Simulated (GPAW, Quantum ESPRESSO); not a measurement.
# Ti K ELNES/XANES of TiPd (Pm-3m) from DFT

Do two independent programs agree on the Ti K edge of TiPd (Pm-3m)? The same cell and functional are run with XSpectra and with GPAW.

Program: Quantum ESPRESSO 7.5. Level of theory: core-hole supercells, plane-wave PAW LDA (first program; GPAW 26.7.0 follows as the second). Results are calculated unless marked as measured.

This is a report of a sequence of runs, with most program output left out.

## Step 1: Starting point

The structure is cubic, space group Pm-3m (No. 221). The conventional cell has a = 3.180 Å, b = 3.180 Å, c = 3.180 Å, α = 90.00°, β = 90.00°, γ = 90.00°. Nearest to Pd lie 8 Ti at 2.75 Å. Nearest to Ti lie 8 Pd at 2.75 Å. Farther neighbours are not listed.

Coordinates:

```cif
data_structure
_symmetry_space_group_name_H-M 'P 1'
_symmetry_Int_Tables_number 1
_cell_length_a 3.1800
_cell_length_b 3.1800
_cell_length_c 3.1800
_cell_angle_alpha 90.000
_cell_angle_beta 90.000
_cell_angle_gamma 90.000
_cell_volume 32.16
loop_
_atom_site_label
_atom_site_type_symbol
_atom_site_fract_x
_atom_site_fract_y
_atom_site_fract_z
_atom_site_occupancy
Pd1 Pd 0.00000 0.00000 0.00000 1
Ti2 Ti 0.50000 0.50000 0.50000 1
```

## Step 2: Ground state of the crystal (Quantum ESPRESSO)

A plain self-consistent run shows whether there is a gap, which decides the set-up of the core-hole run.

The PAW data sets are made with ld1.x, with reconstruction data.

Input file scf.in:

```
&control
   calculation='scf', prefix='x', pseudo_dir='../pp', outdir='tmp', tprnfor=.true.
/
&system
   ibrav=0, nat=2, ntyp=2, nbnd=11
   ecutwfc=40, ecutrho=500
   occupations='smearing', smearing='mv', degauss=0.015
/
&electrons
   conv_thr=2.0e-08, electron_maxstep=120
   mixing_beta=0.5
/
ATOMIC_SPECIES
Pd 1.0 Pd.lda-n-kjpaw.UPF
Ti3 1.0 Ti.lda-nx-kjpaw.UPF
CELL_PARAMETERS angstrom
  3.18000000 0.00000000 0.00000000
  0.00000000 3.18000000 0.00000000
  0.00000000 0.00000000 3.18000000
ATOMIC_POSITIONS crystal
Pd   0.00000000 0.00000000 0.00000000
Ti3  0.50000000 0.50000000 0.50000000
K_POINTS automatic
8 8 8 0 0 0
```

Run with:

```sh
$ OMP_NUM_THREADS=1 mpirun --oversubscribe --bind-to none -np 4 pw.x -nk 4 -in scf.in > scf.out
```

Run time: 4.5 s. Hardware: 4 MPI ranks of Arm Neoverse V1, shared host; peak memory 0.09 GiB; 18 s of CPU time.

Absorbing atoms carry a label of their own (element plus a letter or digit), as the spectrum program needs them as separate species.

The mesh shows no gap, so the system is treated as a metal and the core electron is put at the Fermi level (neutral cell).

## Step 3: Spectrum without a core hole, Ti atom 2 (Quantum ESPRESSO)

Without a hole the spectrum is the empty density of states of the right symmetry on the absorber, weighted by matrix elements. It needs only the small cell and serves as the baseline.

The absorber has 8 Pd at 2.75 Å and 6 Ti at 3.18 Å (cube and octahedron, as in bcc, site symmetry m-3m).

Input file xspectra.in:

```
&input_xspectra
   calculation='xanes_dipole', edge='K'
   prefix='x', outdir='tmp', xiabs=2, xe0=11.2476
   xonly_plot=.false., x_save_file='xanes.sav'
   xniter=3000, xcheck_conv=20, xerror=0.005
   xcoordcrys=.false., xepsilon(1)=1, xepsilon(2)=0, xepsilon(3)=0
/
&plot
   xnepoint=413, xemin=-10, xemax=45, terminator=.true., cut_occ_states=.true.
   xgamma=0.4
/
&pseudos
   filecore='../Ti.wfc'
/
&cut_occ
   cut_desmooth=0.1, cut_stepl=0.05, cut_stepu=0.05, cut_ierror=1e-5
/
7 7 7 0 0 0
```

Run with:

```sh
$ OMP_NUM_THREADS=1 mpirun --oversubscribe --bind-to none -np 4 xspectra.x -nk 4 -in xspectra.in > xspectra.out
```

It took 8.5 s on 4 MPI ranks; peak memory 0.08 GiB.

The Ti K spectrum, Ti atom 2, no core hole (energy from the energy zero of the input (xe0, at the border of filled and empty states); intensity scaled to a mean of 1 over the first 20 eV; the points at xe0, where the cut of filled states can leave a spike, are interpolated):

| E (eV) | intensity |
| --- | --- |
| -2.0 | 0.04 |
| -1.5 | 0.05 |
| -1.0 | 0.07 |
| -0.5 | 0.12 |
| 0.0 | 0.31 |
| 0.5 | 0.50 |
| 1.0 | 0.39 |
| 1.5 | 0.27 |
| 2.0 | 0.27 |
| 2.5 | 0.32 |
| 3.0 | 0.43 |
| 3.5 | 0.53 |
| 4.0 | 0.49 |
| 4.5 | 0.61 |
| 5.0 | 0.65 |
| 5.5 | 0.63 |
| 6.0 | 0.38 |
| 6.5 | 0.40 |
| 7.0 | 0.60 |
| 7.5 | 0.74 |
| 8.0 | 0.71 |
| 8.5 | 0.98 |
| 9.0 | 1.11 |
| 9.5 | 1.04 |
| 10.0 | 0.92 |
| 10.5 | 1.19 |
| 11.0 | 1.38 |
| 11.5 | 1.31 |
| 12.0 | 1.03 |
| 12.5 | 1.05 |
| 13.0 | 1.39 |
| 13.5 | 1.67 |
| 14.0 | 1.43 |
| 14.5 | 1.25 |
| 15.0 | 1.29 |
| 15.5 | 1.30 |
| 16.0 | 1.73 |
| 16.5 | 1.85 |
| 17.0 | 2.63 |
| 17.5 | 2.01 |
| 18.0 | 1.21 |
| 18.5 | 1.14 |
| 19.0 | 1.42 |
| 19.5 | 1.22 |
| 20.0 | 0.86 |
| 20.5 | 0.73 |
| 21.0 | 0.72 |
| 21.5 | 0.98 |
| 22.0 | 1.17 |
| 22.5 | 1.53 |
| 23.0 | 1.19 |
| 23.5 | 1.35 |
| 24.0 | 1.11 |
| 24.5 | 1.04 |
| 25.0 | 1.23 |
| 25.5 | 1.35 |
| 26.0 | 1.13 |
| 26.5 | 0.95 |
| 27.0 | 0.71 |
| 27.5 | 0.84 |
| 28.0 | 0.86 |
| 28.5 | 0.84 |
| 29.0 | 1.01 |
| 29.5 | 1.25 |
| 30.0 | 1.31 |
| 30.5 | 1.03 |
| 31.0 | 1.03 |
| 31.5 | 1.19 |
| 32.0 | 1.38 |

Main maxima below 30 eV (height): 0.5 eV (0.51), 5.4 eV (0.68), 11.0 eV (1.38), 13.4 eV (1.67), 17.1 eV (2.78), 19.0 eV (1.42), 22.4 eV (1.54) and 23.5 eV (1.35). A K edge sees empty p states. The weak features of the first eV are p character mixed into the empty d bands; the main 4p edge lies above them.

## Step 4: Another broadening

The final state's lifetime shortens with energy, so measured features broaden above the edge; the saved Lanczos coefficients are redrawn with a width that grows.

Input file xspectra_plot.in:

```
&input_xspectra
   calculation='xanes_dipole', edge='K'
   prefix='x', outdir='tmp', xiabs=2, xe0=11.2476
   xonly_plot=.true., x_save_file='xanes.sav'
   xniter=3000, xcheck_conv=20, xerror=0.005
   xcoordcrys=.false., xepsilon(1)=1, xepsilon(2)=0, xepsilon(3)=0
/
&plot
   xnepoint=413, xemin=-10, xemax=45, terminator=.true., cut_occ_states=.true.
   gamma_mode='variable', gamma_energy(1)=4, gamma_energy(2)=25, gamma_value(1)=0.47, gamma_value(2)=4
/
&pseudos
   filecore='../Ti.wfc'
/
&cut_occ
   cut_desmooth=0.1, cut_stepl=0.05, cut_stepu=0.05, cut_ierror=1e-5
/
7 7 7 0 0 0
```

Run with:

```sh
$ OMP_NUM_THREADS=1 xspectra.x -in xspectra_plot.in > xspectra_plot.out
```

The job ended after 3 s (1 MPI rank; peak memory 0.05 GiB).

With a Lorentzian half width 0.47 eV up to 4 eV, rising linearly to 4 eV at 25 eV, the maxima are 0.5 eV (0.52), 5.1 eV (0.69) and 16.4 eV (1.50).

## Step 5: Reference energy of the supercell (Quantum ESPRESSO)

The photon energy needs a difference of total energies, so the cell and mesh of the coming hole run are first run without a hole.

Input file scf.in:

```
&control
   calculation='scf', prefix='x', pseudo_dir='../pp', outdir='tmp', tprnfor=.true.
/
&system
   ibrav=0, nat=8, ntyp=2, nbnd=34
   ecutwfc=40, ecutrho=500
   occupations='smearing', smearing='mv', degauss=0.015
/
&electrons
   conv_thr=8.0e-08, electron_maxstep=120
   mixing_beta=0.5
/
ATOMIC_SPECIES
Pd 1.0 Pd.lda-n-kjpaw.UPF
Ti 1.0 Ti.lda-nx-kjpaw.UPF
CELL_PARAMETERS angstrom
  3.18000000 3.18000000 3.18000000
  -3.18000000 3.18000000 -3.18000000
  -3.18000000 -3.18000000 3.18000000
ATOMIC_POSITIONS crystal
Pd   0.00000000 0.00000000 0.00000000
Pd   0.00000000 0.50000000 0.50000000
Pd   0.50000000 0.00000000 0.50000000
Pd   0.50000000 0.50000000 0.00000000
Ti   0.50000000 0.00000000 0.00000000
Ti   0.50000000 0.50000000 0.50000000
Ti   0.00000000 0.00000000 0.50000000
Ti   0.00000000 0.50000000 0.00000000
K_POINTS automatic
6 6 6 0 0 0
```

Run with:

```sh
$ OMP_NUM_THREADS=1 mpirun --oversubscribe --bind-to none -np 4 pw.x -nk 4 -in scf.in > scf.out
```

The job ended after 43 s (4 MPI ranks; peak memory 0.25 GiB).

Reference energy: -641464.492 eV with the cores included.

## Step 6: The atom with a core hole (Quantum ESPRESSO)

The final state has one core electron fewer, so a PAW data set is made for an atom with that hole.

Input file Ti.lda-nx-kjpaw-1sch.ld1.in:

```
&input
   title='Ti', zed=22., rel=1, iswitch=3, dft='PZ',
   config='1s1 2s2 2p6 3s2 3p6 4s2 4p0 3d3'
/
&inputp
   file_pseudopw='Ti.lda-nx-kjpaw-1sch.UPF', author='',
   lpaw=.true.,
   pseudotype=3,
   lloc=-1,
   rcloc=2.55,
   which_augfun='PSQ',
   rmatch_augfun_nc=.true.,
   nlcc=.true.,
   new_core_ps=.true.,
   rcore=1.3,
   tm=.true.,
   zval=5,
   lgipaw_reconstruction=.true., use_paw_as_gipaw=.true.
/
6
4S  1  0  2.00  0.00  2.00  2.75  0.0
4S  1  0  0.00  3.00  2.00  2.75  0.0
4P  2  1  0.00  0.00  2.00  2.75  0.0
4P  2  1  0.00  3.00  2.00  2.75  0.0
3D  3  2  3.00  0.00  1.20  2.30  0.0
3D  3  2  0.00  0.30  1.20  2.30  0.0
```

Run with:

```sh
$ ld1.x < Ti.lda-nx-kjpaw-1sch.ld1.in > Ti.lda-nx-kjpaw-1sch.ld1.out
```

Elapsed: 0.79 s, on 1 MPI rank; peak memory 0.12 GiB.

Removing the core electron and adding it to the valence shell costs the free atom 4972.0 eV.

## Step 7: Supercell with XCH, Ti atom 2 (Quantum ESPRESSO)

The holes are 5.5 Å apart. The excited electron is kept in the cell, where it fills the lowest empty states and screens the hole.

scf.in, as its differences from that of step 5:

```diff
@@ -4,3 +4,3 @@
 &system
-   ibrav=0, nat=8, ntyp=2, nbnd=34
+   ibrav=0, nat=8, ntyp=3, nbnd=35
    ecutwfc=40, ecutrho=500
@@ -14,2 +14,3 @@
 Pd 1.0 Pd.lda-n-kjpaw.UPF
+Ti0 1.0 Ti.lda-nx-kjpaw-1sch.UPF
 Ti 1.0 Ti.lda-nx-kjpaw.UPF
@@ -24,3 +25,3 @@
 Pd   0.50000000 0.50000000 0.00000000
-Ti   0.50000000 0.00000000 0.00000000
+Ti0  0.50000000 0.00000000 0.00000000
 Ti   0.50000000 0.50000000 0.50000000
```

Run with:

```sh
$ OMP_NUM_THREADS=1 mpirun --oversubscribe --bind-to none -np 4 pw.x -nk 4 -in scf.in > scf.out
```

Wall time 82 s (4 MPI ranks); peak memory 0.26 GiB.

Energy with the hole: -636493.076 eV, cores included.

## Step 8: Spectrum with XCH, Ti atom 2 (Quantum ESPRESSO)

The Lanczos recursion gives the spectrum without computing empty bands; each polarisation needs a run of its own on the full k mesh. xe0 is set between filled and empty states, and states below it are cut, here at the Fermi level, which holds the excited electron. The file of filecore holds the core orbital, taken from the hole-free data set.

xspectra.in, as its differences from that of step 3:

```diff
@@ -2,3 +2,3 @@
    calculation='xanes_dipole', edge='K'
-   prefix='x', outdir='tmp', xiabs=2, xe0=11.2476
+   prefix='x', outdir='tmp', xiabs=2, xe0=11.1605
    xonly_plot=.false., x_save_file='xanes.sav'
@@ -17,2 +17,2 @@
 /
-7 7 7 0 0 0
+5 5 5 0 0 0
```

Run with:

```sh
$ OMP_NUM_THREADS=1 mpirun --oversubscribe --bind-to none -np 4 xspectra.x -nk 4 -in xspectra.in > xspectra.out
```

It took 49 s on 4 MPI ranks; peak memory 0.22 GiB.

The Ti K spectrum, Ti atom 2, excited-electron core hole (neutral cell) (energy from the energy zero of the input (xe0, at the border of filled and empty states); intensity scaled to a mean of 1 over the first 20 eV; the points at xe0, where the cut of filled states can leave a spike, are interpolated):

| E (eV) | intensity |
| --- | --- |
| -2.0 | 0.04 |
| -1.0 | 0.07 |
| 0.0 | 0.30 |
| 1.0 | 0.32 |
| 2.0 | 0.22 |
| 3.0 | 0.44 |
| 4.0 | 0.56 |
| 5.0 | 0.63 |
| 6.0 | 0.49 |
| 7.0 | 0.53 |
| 8.0 | 0.84 |
| 9.0 | 1.07 |
| 10.0 | 1.05 |
| 11.0 | 1.31 |
| 12.0 | 1.12 |
| 13.0 | 1.41 |
| 14.0 | 1.42 |
| 15.0 | 1.21 |
| 16.0 | 2.05 |
| 17.0 | 2.11 |
| 18.0 | 1.26 |
| 19.0 | 1.37 |
| 20.0 | 0.94 |
| 21.0 | 0.95 |
| 22.0 | 0.94 |
| 23.0 | 1.45 |
| 24.0 | 1.17 |
| 25.0 | 1.44 |
| 26.0 | 0.89 |
| 27.0 | 0.94 |
| 28.0 | 0.83 |
| 29.0 | 0.95 |
| 30.0 | 1.36 |
| 31.0 | 1.21 |
| 32.0 | 1.17 |

Main maxima below 30 eV (height): 0.5 eV (0.46), 4.8 eV (0.67), 13.4 eV (1.58), 16.3 eV (2.20), 17.1 eV (2.14), 18.8 eV (1.41), 22.8 eV (1.53) and 24.7 eV (1.55). 

The total-energy difference is 4971.42 eV. One term is added: -22.68 eV, since the hole is spin-paired here and a spin-polarised one costs that much less in the free atom (computed apart). The photon energy is then 4948.74 eV. The tabulated edge of the element is 4966 eV. The functional leaves an error in such absolute values: in the free atom LDA prices this hole 13.2 eV below PBE (computed apart), and PBE is itself good to a few eV.

## Step 9: Another broadening

xspectra_plot.in, as its differences from that of step 4:

```diff
@@ -2,3 +2,3 @@
    calculation='xanes_dipole', edge='K'
-   prefix='x', outdir='tmp', xiabs=2, xe0=11.2476
+   prefix='x', outdir='tmp', xiabs=2, xe0=11.1605
    xonly_plot=.true., x_save_file='xanes.sav'
@@ -17,2 +17,2 @@
 /
-7 7 7 0 0 0
+5 5 5 0 0 0
```

Run with:

```sh
$ OMP_NUM_THREADS=1 xspectra.x -in xspectra_plot.in > xspectra_plot.out
```

Run time: 1.7 s. Hardware: 1 MPI rank; peak memory 0.05 GiB.

With a Lorentzian half width 0.47 eV up to 4 eV, rising linearly to 4 eV at 25 eV, the maxima are 0.5 eV (0.47), 4.8 eV (0.67) and 16.2 eV (1.51).

## Step 10: Quadrupole spectrum with XCH, Ti atom 2 (Quantum ESPRESSO)

Pre-edge features of transition metals can come from s→d transitions, which the dipole operator misses, so the quadrupole term is computed on the same field.

Changed against the first core-hole run: operator from dipole to quadrupole.

Input file xspectra.in:

```
&input_xspectra
   calculation='xanes_quadrupole', edge='K'
   prefix='x', outdir='tmp', xiabs=2, xe0=11.1605
   xonly_plot=.false., x_save_file='xanes.sav'
   xniter=3000, xcheck_conv=20, xerror=0.005
   xcoordcrys=.false., xepsilon(1)=1, xepsilon(2)=0, xepsilon(3)=0
   xkvec(1)=0, xkvec(2)=1, xkvec(3)=0
/
&plot
   xnepoint=226, xemin=-8, xemax=22, terminator=.true., cut_occ_states=.true.
   xgamma=0.4
/
&pseudos
   filecore='../Ti.wfc'
/
&cut_occ
   cut_desmooth=0.1, cut_stepl=0.05, cut_stepu=0.05, cut_ierror=1e-5
/
5 5 5 0 0 0
```

Run with:

```sh
$ OMP_NUM_THREADS=1 mpirun --oversubscribe --bind-to none -np 4 xspectra.x -nk 4 -in xspectra.in > xspectra.out
```

Elapsed: 68 s, on 4 MPI ranks; peak memory 0.22 GiB.

Dipole and quadrupole parts on one scale (eps x, k y):

| E (eV) | dipole | quadrupole × 20 |
| --- | --- | --- |
| -3.0 | 0.03 | 0.01 |
| -2.0 | 0.04 | 0.01 |
| -1.0 | 0.07 | 0.03 |
| 0.0 | 0.30 | 0.15 |
| 1.0 | 0.32 | 0.23 |
| 2.0 | 0.22 | 0.13 |
| 3.0 | 0.44 | 0.05 |
| 4.0 | 0.56 | 0.03 |
| 5.0 | 0.63 | 0.03 |
| 6.0 | 0.49 | 0.02 |
| 7.0 | 0.53 | 0.04 |
| 8.0 | 0.84 | 0.04 |
| 9.0 | 1.07 | 0.03 |
| 10.0 | 1.05 | 0.03 |
| 11.0 | 1.31 | 0.03 |
| 12.0 | 1.12 | 0.02 |
| 13.0 | 1.41 | 0.02 |
| 14.0 | 1.42 | 0.02 |
| 15.0 | 1.21 | 0.01 |
| 16.0 | 2.05 | 0.01 |
| 17.0 | 2.11 | 0.01 |
| 18.0 | 1.26 | 0.01 |
| 19.0 | 1.37 | 0.01 |
| 20.0 | 0.94 | 0.02 |
| 21.0 | 0.95 | 0.03 |
| 22.0 | 0.94 | 0.02 |

## Step 11: The field without a hole (GPAW)

The second program starts from its own ground state, on the same cell and functional.

Input file scf.py:

```python
import numpy as np
from ase import Atoms
from ase.parallel import parprint, paropen
from gpaw import GPAW, PW, FermiDirac, Mixer, MixerDif, setup_paths
from gpaw.test import gen
setup_paths.insert(0, '.')
gen('Ti', name='nch1s', xcname='LDA', corehole=(1, 0, 0), write_xml=True)
from gpaw.mpi import world
world.barrier()

atoms = Atoms('PdTi',
    cell=[[3.18, 0, 0],
     [0, 3.18, 0],
     [0, 0, 3.18]],
    scaled_positions=[[0, 0, 0],
     [0.5, 0.5, 0.5]],
    pbc=True)
atoms.calc = calc = GPAW(legacy_gpaw=True, mode=PW(500, force_complex_dtype=True), xc='LDA', setups={1: 'nch1s'},
    kpts={'size': (8, 8, 8), 'gamma': True}, occupations=FermiDirac(0.05),
    charge=0, mixer=Mixer(0.1, 5, 50), maxiter=150,
    convergence={'density': 0.0001, 'eigenstates': 1e-6}, txt='scf.txt')
energy = atoms.get_potential_energy() + calc.get_reference_energy()
ef = calc.get_fermi_level()
out = dict(energy=energy, fermi=ef, forces=atoms.get_forces().tolist())
parprint(f'all-electron energy {energy:.4f} eV, Fermi level {ef:.4f} eV')
ev = np.array([[calc.get_eigenvalues(k, s) for k in range(len(calc.get_ibz_k_points()))] for s in range(calc.get_number_of_spins())])
out['homo'], out['lumo'], out['counts'] = ev[ev < ef].max(), ev[ev > ef].min(), sorted(set((ev < ef).sum((0, 2)).tolist()))
out['filled'] = (ev[:, 0] < ef).sum(1).tolist()
import json
with paropen('out.json', 'w') as f:
    json.dump(out, f)
```

Run with:

```sh
$ OMP_NUM_THREADS=1 mpirun -n 4 gpaw python scf.py
```

The mesh shows no gap, so the system is treated as a metal and the core electron is put at the Fermi level (neutral cell).

(Part 1 of 2 ends here.)

[Logs are printed without paths, hosts, clocks, repeated set-up lines and the standing remarks that a program may print on its own settings, such as how far it seeks lower states.]

[Hosts, paths, dates, database ids (printed as entryN), source tags and the programs' standing remarks are cut or masked in the printed files.]

[Lists of maxima count a maximum above −3 eV only where it reaches 4 % of the highest in the window and stands out from its surroundings by 2 % of it (1.5 % where it reaches 55 %); shoulders and weaker maxima are passed over, and of the rest the first, up to two pre-edge ones and the few strongest are named.]
